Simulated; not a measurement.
# BiB (built on the sites of a database entry of InAs): phonon inputs changed

Wanted: the effect of changed and faulty phonon settings on BiB (built on the sites of a database entry of InAs).

Main program and level: unnamed code; DFT PBEsol, scalar-relativistic, plane waves, PAW.

The structure was built from a prototype and need not be the compound's stable phase.

In doubt: the program warns that the response may not be converged on this k-mesh (step 2), which bears on the force constants and all frequencies.

### 1. The starting structure

Symmetry: F-43m, No. 216, cubic system. Conventional cell: a = 5.456 Å, b = 5.456 Å, c = 5.456 Å, α = 90.00°, β = 90.00°, γ = 90.00°. B has 4 Bi at 2.36 Å nearest. Nearest to Bi lie 4 B at 2.36 Å. Farther neighbours are not listed.

Coordinates:

```cif
data_structure
_symmetry_space_group_name_H-M 'F-43m'
_symmetry_Int_Tables_number 216
_cell_length_a 5.4561
_cell_length_b 5.4561
_cell_length_c 5.4561
_cell_angle_alpha 90.000
_cell_angle_beta 90.000
_cell_angle_gamma 90.000
_cell_volume 162.42
loop_
_atom_site_label
_atom_site_type_symbol
_atom_site_symmetry_multiplicity
_atom_site_Wyckoff_symbol
_atom_site_fract_x
_atom_site_fract_y
_atom_site_fract_z
_atom_site_occupancy
B1 B 4 a 0.00000 0.00000 0.00000 1
Bi1 Bi 4 d 0.25000 0.25000 0.75000 1
```

### 2. Linear response at the zone centre

The cell comes from relaxations at this level that are not shown. The zone centre comes first: it holds the modes that light can see, as far as symmetry allows. The response to a homogeneous field gives the Born charges and the dielectric tensor, and its change with displacement the Raman tensors.

File input.yaml:

```yaml
crystal:
  lattice:
    - [0.0, 2.7280558848, 2.7280558848]
    - [2.7280558848, 0.0, 2.7280558848]
    - [2.7280558848, 2.7280558848, 0.0]
  atoms:
    - { symbol: B, position: [0.0, 0.0, 0.0] }
    - { symbol: Bi, position: [0.25, 0.25, 0.25] }
kpoints:
  mp_grid: { grid: [12, 12, 12] }
hamiltonian:
  xc: pbesol
scf:
  occupations: { method: fixed }
output:
  eigenvalues: true
phonons:
  method: dfpt
  dielectric: true
  rigid_motions: translations
  raman: true
```

Run with:

```
dft run input.yaml --threads 4 --pin off --max-ram 7168MiB --backend cpu --events-out ev --progress --plain --runs-dir out
```

Numbers of over 12 decimals in the logs are rounded to 6 here.

The log of the run:

```text
Engine: dft, aarch64-unknown-linux-gnu
Pseudopotentials: kind: paw
Pseudopotential: B, paw, valence charge 3, recommended cutoff 420 eV (normal), B.paw
Pseudopotential: Bi, paw, valence charge 15, recommended cutoff 420 eV (normal), Bi.paw
Functional definition: PBEsol
  exchange = pbesol_x
  correlation = pbesol_c
Crystal: 2 atoms, lattice volume = 40.606 Å³
Basis set: ecut = 420 eV, 821 PW (Γ), exchange–correlation on 54×54×54 points (8 copies of the dense FFT grid, shifted against one another)
Bands: 13, of which v1, the nominal top of the filled ones, is band 9 counted from 1 (8 counted from 0)
Symmetry: 24 space group operations
k-points: 280 of 1728 (irreducible under 4 space group operations, time reversal used)
Non-local potential: B, projectors of the file, l = 0: 2, l = 1: 2, l = 2: 1
Non-local potential: Bi, projectors of the file, l = 0: 2, l = 1: 2, l = 2: 2, l = 3: 2
PAW form: soft (Blöchl's): semilocal exchange-correlation on the pseudo side does not see the compensation charge
PAW frozen core: B, regenerated for the run's functional, and the local potential with it (the file was generated under x = pbe(κ = 0.804, μ = 0.219515), c = pbe(β = 0.066725))
PAW frozen core: Bi, regenerated for the run's functional, and the local potential with it (the file was generated under x = pbe(κ = 0.804, μ = 0.219515), c = pbe(β = 0.066725))
PAW one-centre angular grid: B, 110 points (default); XC on 64 Gauss nodes
PAW one-centre angular grid: Bi, 590 points (default); XC on 64 Gauss nodes
Initial density: superposition of atomic densities (neutral atoms: chi_scale 0, normalization atom), corrected by the library's trained network
Initial wavefunctions: pseudopotential atomic-orbital guess
Functional: x = pbesol(κ = 0.804, μ = 0.123457), c = pbesol(β = 0.046)
SCF iter   1: F=—  HF=-12393.104772 eV  |F-HF|=—  |Δ(HF+E_count)|=         —  Δρ=6.49e-3  dr2=3.00e-2  ethr=1.77e-3  ⟨swp⟩=4.1  Hψ=16641  notcnv=0  defer=443
preconditioner: auto → none  [insulator: Δε(μ)=0.436 eV  Ē_g=19.754 eV  n_scr=14 (ndim 8)  ℏωp=24.7 eV  f_vac=0.007  ε∞_Penn≈2.6]
SCF iter   2: F=—  HF=-12393.096932 eV  |F-HF|=—  |Δ(HF+E_count)|=   7.84e-3  Δρ=2.08e-3  dr2=2.99e-3  ethr=1.67e-4  ⟨swp⟩=2.1  Hψ=7015  notcnv=0  defer=544
SCF iter   3: F=—  HF=-12393.096101 eV  |F-HF|=—  |Δ(HF+E_count)|=   8.32e-4  Δρ=6.07e-4  dr2=1.71e-4  ethr=1.66e-5  ⟨swp⟩=2.3  Hψ=5480  notcnv=0  defer=546
SCF iter   4: F=—  HF=-12393.096175 eV  |F-HF|=—  |Δ(HF+E_count)|=   7.39e-5  Δρ=1.60e-4  dr2=9.87e-6  ethr=9.49e-7  ⟨swp⟩=2.2  Hψ=4834  notcnv=0  defer=546
SCF iter   5: F=—  HF=-12393.096183 eV  |F-HF|=—  |Δ(HF+E_count)|=   8.76e-6  Δρ=2.03e-5  dr2=1.46e-7  ethr=5.48e-8  ⟨swp⟩=2.1  Hψ=4674  notcnv=0  defer=13
SCF iter   6: F=—  HF=-12393.096177 eV  |F-HF|=—  |Δ(HF+E_count)|=   5.98e-6  Δρ=3.79e-6  dr2=6.57e-9  ethr=8.10e-10  ⟨swp⟩=2.0  Hψ=6160  notcnv=0
SCF iter   7: F=-12393.096177 eV  HF=-12393.096177 eV  |F-HF|=1.46e-11  |Δ(HF+E_count)|=   1.18e-9  Δρ=4.38e-7  dr2=4.72e-11  ethr=1.00e-12  ⟨swp⟩=7.9  Hψ=26391  notcnv=0
SCF 1 converged in 7 iterations: F = -12393.096177 eV  dr2 = 4.72e-11
  greatest PAW one-centre occupation: 0.987 electrons in one spin orbital (limit 2), on the Bi atom at site 1 (counted from 0), in its partial waves of l = 2
NSCF: frozen V_eff on 1 k-points
DFPT response loops at Γ: preconditioner auto → none (the input reference at scf.mixing.eps_inf says where Resta's filter doesn't serve); β = 0.50; Broyden in place of MSR1
── the response to a field inside a basis, on 14×14×14 k-points: an SCF that follows is theirs, and a resumed run solves both again ──
Bands: 10, of which v1, the nominal top of the filled ones, is band 9 counted from 1 (8 counted from 0)
k-points: 280
Initial density: handed on by an earlier stage of this run
Initial wavefunctions: pseudopotential atomic-orbital guess (no wavefunctions were taken with the density)
Eigensolver: Dense (280 Hₖ)
SCF iter   1: F=—  HF=-12393.095605 eV  |F-HF|=—  |Δ(HF+E_count)|=         —  Δρ=9.34e-5  dr2=9.35e-7  ethr=1.00e-1
preconditioner: auto → none  [insulator: Δε(μ)=0.473 eV  Ē_g=17.314 eV  n_scr=14 (ndim 8)  ℏωp=24.7 eV  f_vac=0.002  ε∞_Penn≈3.0]
SCF iter   2: F=—  HF=-12393.095605 eV  |F-HF|=—  |Δ(HF+E_count)|=   4.63e-7  Δρ=4.40e-5  dr2=1.75e-7  ethr=5.19e-9
SCF iter   3: F=—  HF=-12393.095605 eV  |F-HF|=—  |Δ(HF+E_count)|=   2.08e-7  Δρ=7.69e-6  dr2=1.65e-8  ethr=9.72e-10
SCF iter   4: F=—  HF=-12393.095605 eV  |F-HF|=—  |Δ(HF+E_count)|=   3.32e-9  Δρ=1.93e-6  dr2=1.32e-9  ethr=9.17e-11
SCF iter   5: F=-12393.095605 eV  HF=-12393.095605 eV  |F-HF|=3.82e-11  |Δ(HF+E_count)|=  1.15e-10  Δρ=4.76e-7  dr2=4.21e-11  ethr=7.31e-12
SCF 1 converged in 5 iterations: F = -12393.095605 eV  dr2 = 4.21e-11
DFPT response loops at Γ: mixed as the last ones told, above
DFPT response loops at Γ: mixed as the last ones told, above
WARN: field response: ε∞ stands inside a basis, on 14×14×14 points; the force constants stand on the 12×12×12 k-mesh, whose period is 9.18 times the interband length at k = (0.0000, 0.0000, 0.0000), direct gap 0.443 eV, under 14: take them and everything formed from them as unconverged, and compare with a denser kpoints.mp_grid
SCF converged after 7 iterations
Free energy (F): -12393.096177 eV
Harris-Foulkes:  -12393.096177 eV  (|F-HF|=1.46e-11)
Internal energy: -12393.096177 eV  (E = F + TS)
E sigma→0 (E₀):  -12393.096177 eV
Fermi energy:    10.722687 eV
--- Per-component energies (eV) ---
  E_band       = -87.049655
  E_kinetic    = 348.730476
  E_local      = -1538.319104  (includes V_loc(G=0)·N_el)
  E_nonlocal   = 574.078101
  E_hartree    = 500.063965
  E_xc         = -179.772011
  E_vxc        = -179.364751  (∫ρ·V_xc dr)
  E_paw        = -10587.010512  (= ΣΔE_a)
  E_vpaw       = -292.301643  (= ΣTr[D̂ρ^β])
  E_aug_tail   = -0.000463  (compensation charges beyond the density's cutoff)
  E_ewald      = -1510.971093
  E_core_change = 0.104463  (= ΣΔE_core)
  E_smearing   = -0.000000  (= −TS)
  E_closure    = 0.000000  (closes the sum)
  Σ components = -12393.096177   (vs F -12393.096177, Δ=0.00e0)
--- Band table (eV; the first three rows and the last of 280) ---
  k-point 0: bands = [... 5 lower, -3.5891, 10.7227, 10.7227, 10.7227, 11.1661, 13.5172, 13.5172, 13.5172]
  k-point 1: bands = [... 5 lower, -3.4979, 9.4168, 10.5364, 10.5364, 11.7641, 13.7411, 13.7411, 13.7629]
  k-point 2: bands = [... 5 lower, -3.2285, 7.6852, 10.1318, 10.1318, 11.7574, 14.2151, 14.2151, 14.5338]
  k-point 279: bands = [... 5 lower, -0.4660, 3.1625, 6.0310, 6.4463, 14.0902, 14.5571, 15.8353, 16.7176]
--- Phonons (Γ-DFPT): 2 representative perturbations + reference, on 280 of 1728 k-points (Σ response iterations 6) ---
  k mesh reduced under 4 symmetry operations, with k and −k counted as one. Each operation leaves every solved perturbation unchanged. A smaller set is not considered because the run solves the response to a homogeneous field
  ASR residual: 2.126e-4 → 0.000e0 eV/Å²; symmetrization residual: 1.010e-6 eV/Å²
  ASR residual per site (eV/Å²): 1.34e-5 2.13e-4
  Γ frequencies (cm⁻¹): 0.00 0.00 0.00 530.12 530.12 530.12
  ε∞ (high-frequency dielectric tensor):
       17.564684    -0.000000    -0.000000
       -0.000000    17.564684     0.000000
       -0.000000     0.000000    17.564684
  ε⁰ (static dielectric tensor: ions relaxed, cell fixed):
       18.154028    -0.000000    -0.000000
       -0.000000    18.154028     0.000000
       -0.000000     0.000000    18.154028
  ε⁰ − ε∞ (ionic part):
        0.589344     0.000000    -0.000000
        0.000000     0.589344     0.000000
       -0.000000     0.000000     0.589344
  softest optical mode at Γ: 530.12 cm⁻¹; the repairs (sum rule, projections) moved no ω² at Γ by more than (0.70 cm⁻¹)²
  Born effective charges Z* (e; rows j = field, columns β = displacement):
    site 0:
        -1.18523    0.00000   -0.00000
        -0.00000   -1.18523   -0.00000
         0.00000   -0.00000   -1.18523
    site 1:
         1.18523   -0.00000    0.00000
         0.00000    1.18523    0.00000
        -0.00000    0.00000    1.18523
  Z* charge neutrality: 4.563e-4 e pre-enforcement
  solved inside a basis spanned on kpoints, on 14×14×14 k-points transformed towards the longest dipole: ε∞ is read to err by 5.0e-2, Z* by 1.6e-2 e (field_mesh: kpoints solves on kpoints); Z* is corrected for what the basis lacks
  Raman tensors (in the event stream and the table raman_tensors.tsv): an entry may err by 3.3e-2 Å², one of the second-order susceptibility by 2.9e-1 pm/V (basis, points and sum rule); their sum over the sites missed zero by 9.474e-5 Å² ahead of its enforcement
  optical modes at Γ without the LO–TO term, one row a degenerate level:
      ω (cm⁻¹)  modes    IR ((D/Å)²/amu)  static Raman (Å⁴/amu)  depolarisation
        530.12      3             9.4595             64696.4549           0.750
  optical modes at Γ + LO–TO along q̂ = [1.0000, 0.0000, 0.0000]:
      ω (cm⁻¹)  modes    IR ((D/Å)²/amu)  static Raman (Å⁴/amu)  depolarisation
        530.12      2             6.3063             43130.9699           0.750
        538.94      1             3.1532             29516.5872           0.750
  optical modes at Γ + LO–TO along q̂ = [0.0000, 1.0000, 0.0000]:
      ω (cm⁻¹)  modes    IR ((D/Å)²/amu)  static Raman (Å⁴/amu)  depolarisation
        530.12      2             6.3063             43130.9699           0.750
        538.94      1             3.1532             29516.5872           0.750
  optical modes at Γ + LO–TO along q̂ = [0.0000, 0.0000, 1.0000]:
      ω (cm⁻¹)  modes    IR ((D/Å)²/amu)  static Raman (Å⁴/amu)  depolarisation
        530.12      2             6.3063             43130.9699           0.750
        538.94      1             3.1532             29516.5872           0.750
```

The job ended after 2.6 min (4 threads of Arm Neoverse V2, shared host; peak memory 1.6 GiB; 10 min of CPU time).

Numbers from this step:

```yaml
gap_on_the_k_mesh: 0.4434 eV
volume_per_atom: 20.30 Å³
sum_rule_residual_before_enforcement: 2.13e-4 eV/Å²
miss_of_the_charge_sum_rule: 4.56e-4 e
estimated_error_of_the_dielectric_tensor: 0.04984
estimated_error_of_the_born_charges: 0.01601 e
point_group: -43m
highest_optical_mode_at_the_zone_centre_no_lo_to_term: 530.1 cm⁻¹
lowest_optical_zone_centre_mode: 530.1 cm⁻¹
mean_high_frequency_dielectric_constant: 17.56
largest_born_charge_third_of_the_trace: -1.185 e
mean_static_dielectric_constant: 18.15
top_of_the_zone_centre_spectrum_with_the_field: 538.9 cm⁻¹
```

Without the LO-TO term. Patterns of degenerate modes are one choice out of their space. The modes at Γ (shares of kinetic energy by element, %):

```
mode  frequency (cm⁻¹)  symmetry  B %  Bi %
   1               0.0  acoustic    5    95
   2               0.0  acoustic    5    95
   3               0.0  acoustic    5    95
   4             530.1        T2   95     5
   5             530.1        T2   95     5
   6             530.1        T2   95     5
```

Displacements in mode 5 (530.1 cm⁻¹), the largest set to 1:
```
B1   0.00  1.00  0.00
Bi2  0.00 -0.05  0.00
```

Before it was imposed, the acoustic sum rule was missed by 2.1e-4 eV/Å² and the charge sum rule by 4.6e-4 e. Small misses are needed for a sound result but don't prove that mesh and cutoff are converged. The lowest optical mode is real, 530 cm⁻¹.

The log warns of the k mesh: “the force constants stand on the 12×12×12 k-mesh, whose period is 9.18 times the interband length at k = (0.0000, 0.0000, 0.0000), direct gap 0.443 eV, under 14: take them and everything formed from them as unconverged”.

### 3. Phonons on a q mesh

Stability and thermal properties need the whole zone. Linear response on a 4×4×4 q mesh gives force constants as far as a supercell of that size would, and the tensors from the zone-centre run are typed in so that the long-range dipole term is interpolated apart.

input.yaml, the sections that differ from step 2:

```yaml
phonons:
  method: dfpt
  qmesh: [4, 4, 4]
  temperatures: { t_max: 1000, t_step: 50 }
  qpath:
    path:
      - [[0.0, 0.0, 0.0], [-0.5, -0.5, 0.0], [-0.375, -0.375, 0.25]]
      - [[-0.375, 0.0, 0.375], [0.0, 0.0, 0.0], [0.0, 0.0, 0.5], [-0.5, -0.25, 0.25], [-0.5, -0.5, 0.0]]
    npoints: 10
  non_analytic_term:
    high_frequency_dielectric_tensor: [[17.5647, 0.0, 0.0], [0.0, 17.5647, 0.0], [0.0, 0.0, 17.5647]]
    born_effective_charges:
      - { species: B, tensor: [[-1.1852, 0.0, 0.0], [0.0, -1.1852, 0.0], [0.0, 0.0, -1.1852]] }
      - { species: Bi, tensor: [[1.1852, 0.0, 0.0], [0.0, 1.1852, 0.0], [0.0, 0.0, 1.1852]] }
    source: "zone-centre run at this cell"
# crystal, kpoints, hamiltonian, scf, output: as in step 2
```

The log of the run:

```text
Warning: phonons: the dynamical matrix that this run interpolates holds no multipole term above the dipole-dipole one, and a site of this crystal is no centre of inversion, so its interpolated transverse optical and acoustic branches and sound speeds can stay off near Gamma, and the density of states and the thermodynamics with them. What a run solves at a wave vector of phonons.qpoints, Gamma apart, where the deck admits one, is free of this, and under fd what a larger phonons.supercell samples
[...]
Crystal: 2 atoms, lattice volume = 40.606 Å³
Basis set: ecut = 420 eV, 821 PW (Γ), exchange–correlation on 54×54×54 points (8 copies of the dense FFT grid, shifted against one another)
Bands: 13, of which v1, the nominal top of the filled ones, is band 9 counted from 1 (8 counted from 0)
Symmetry: 24 space group operations
k-points: 72 of 1728 (time reversal used)
[...]
SCF iter   1: F=—  HF=-12393.104876 eV  |F-HF|=—  |Δ(HF+E_count)|=         —  Δρ=6.51e-3  dr2=3.03e-2  ethr=1.77e-3  ⟨swp⟩=4.1  Hψ=4266  notcnv=0  defer=109
[...]
SCF iter   8: F=-12393.096177 eV  HF=-12393.096177 eV  |F-HF|=1.82e-12  |Δ(HF+E_count)|=  1.69e-10  Δρ=4.47e-8  dr2=6.00e-13  ethr=1.00e-12  ⟨swp⟩=8.8  Hψ=5554  notcnv=0
SCF 1 converged in 8 iterations: F = -12393.096177 eV  dr2 = 6.00e-13
[...]
NSCF: frozen V_eff on 72 k-points
[...]
DFPT response loops at q = (0, 0, 0) (fractional): preconditioner auto → none (the input reference at scf.mixing.eps_inf says where Resta's filter doesn't serve); β = 0.50; Broyden in place of MSR1
[...]
SCF converged after 8 iterations
Free energy (F): -12393.096177 eV
[...]
Internal energy: -12393.096177 eV  (E = F + TS)
E sigma→0 (E₀):  -12393.096177 eV
Fermi energy:    10.722687 eV
[...]
--- Band table (eV; the first three rows and the last of 72) ---
  k-point 0: bands = [... 5 lower, -3.5891, 10.7227, 10.7227, 10.7227, 11.1661, 13.5172, 13.5172, 13.5172]
  k-point 1: bands = [... 5 lower, -3.4979, 9.4168, 10.5364, 10.5364, 11.7641, 13.7411, 13.7411, 13.7629]
  k-point 2: bands = [... 5 lower, -3.2285, 7.6852, 10.1318, 10.1318, 11.7574, 14.2151, 14.2151, 14.5338]
  k-point 71: bands = [... 5 lower, -0.4660, 3.1625, 6.0310, 6.4463, 14.0902, 14.5571, 15.8353, 16.7176]
--- Phonons (Γ-DFPT): 2 representative perturbations + reference (Σ response iterations 6) ---
  ASR residual: 5.129e-5 → 0.000e0 eV/Å²; symmetrization residual: 1.074e-6 eV/Å²
  ASR residual per site (eV/Å²): 7.29e-6 5.13e-5
  Γ frequencies (cm⁻¹): 0.00 0.00 0.00 530.12 530.12 530.12
--- Phonons (arbitrary-q DFPT): 8 irreducible q on the 4×4×4 mesh ---
  q = [0.0000, 0.0000, 0.0000] (star 1, of the zone-centre solve; hermiticity 2.02e-7, symmetrization 3.42e-14): -0.00 -0.00 0.00 530.12 530.12 530.12
  q = [0.0000, 0.0000, 0.2500] (star 8, 2 solved perturbations on 936 of 1728 k-point pairs; hermiticity 1.27e-7, symmetrization 1.74e-13): 49.53 49.53 109.66 521.48 521.48 543.21
[...]
q = [0.0000, 0.2500, 0.2500] (star 6, 4 solved perturbations in 1608 linear systems a pass and spin channel, the states on 510 of 1728 k-point pairs; hermiticity 2.36e-7, symmetrization 2.10e-13): 67.96 67.96 111.26 507.99 507.99 552.13
[...]
sum rule: each row above includes the acoustic sum rule's correction from the zone centre's row sums; it moved no ω² by more than (0.43 cm⁻¹)²
  mesh force constants: q→R imaginary residual 1.58e-18; ASR residual 5.129e-5 → 0.000e0 eV/Å²; symmetrization residual 7.105e-15 eV/Å²
  interpolated dispersion: 63 rows × 6 modes
  density of states and harmonic sums: on the 20×20×20 q-mesh, interpolated from the force constants of a 4×4×4 supercell (with the dipole–dipole term of supplied tensors)
  largest difference from the sums on the solved wave vectors: F 1.19e-2 eV, S 1.59e-5 and C_V 4.00e-6 eV/K
  zero-point energy: 0.114658 eV/cell   skipped modes (ω ≤ 0): 3   left out of the sums: 6.25e-5 of the cell's modes: C_V's classical limit lies that fraction below 3 k_B per atom; for a crystal, a wire or a layer, F and S can be off by more, and a phonons.interpolated_qmesh denser along its periods is the remedy for the sampling
```

Elapsed: 3 min, on 4 threads; peak memory 2.4 GiB; 12 min of CPU time.

This step gave:

```
sum-rule residual before enforcement                       : 5.13e-5 eV/Å²
lowest frequency on the path                               : 0 cm⁻¹
highest frequency on the path or at a solved wavevector    : 565 cm⁻¹
mean frequency                                             : 308.3 cm⁻¹
Debye temperature (second moment)                          : 696 K
logarithmic mean frequency                                 : 218.6 cm⁻¹
lowest mode on the q mesh (acoustic modes at Γ apart)      : 49.53 cm⁻¹
zero-point energy per atom                                 : 57.33 meV
heat capacity at 300 K                                     : 19.85 J/(mol atoms K)
vibrational entropy at 300 K                               : 26.69 J/(mol atoms K)
edges of the widest gap between branches, on path and mesh : 157, 489.8 cm⁻¹
```

Frequencies (cm⁻¹) solved at each irreducible wavevector; negative means imaginary. Frequencies by wavevector, by row:

```
q in reciprocal lattice units  star  mode 1  mode 2  mode 3  mode 4  mode 5  mode 6
                        0 0 0     1       0       0       0   530.1   530.1   530.1
                     0 0 0.25     8    49.5    49.5   109.7   521.5   521.5   543.2
                     0 0 -0.5     4    61.1    61.1   153.7     517     517   548.8
                  0 0.25 0.25     6      68      68   111.3     508     508   552.1
                  0 0.25 -0.5    24    77.9   102.1   137.3   498.8     503   548.8
                 0 0.25 -0.25    12    71.5   101.4   125.2   502.9   510.3   541.7
                  0 -0.5 -0.5     3    84.2    84.2     157   494.7   494.7     565
              0.25 -0.5 -0.25     6   100.2   115.8   130.1   494.6   495.3   544.3
```

Symmetry leaves 8 wavevectors to solve. The lowest mode among them, the acoustic zeros apart, lies at q = (0, 0, 0.25) and is real, 49.5 cm⁻¹.

(Part 1 of 2 ends here.)

[Logs are printed without paths, hosts, clocks, repeated set-up lines and the standing remarks that a program may print on its own settings, such as how far it seeks lower states.]

[Hosts, paths, dates, database ids (printed as entryN), source tags and the programs' standing remarks are cut or masked in the printed files.]
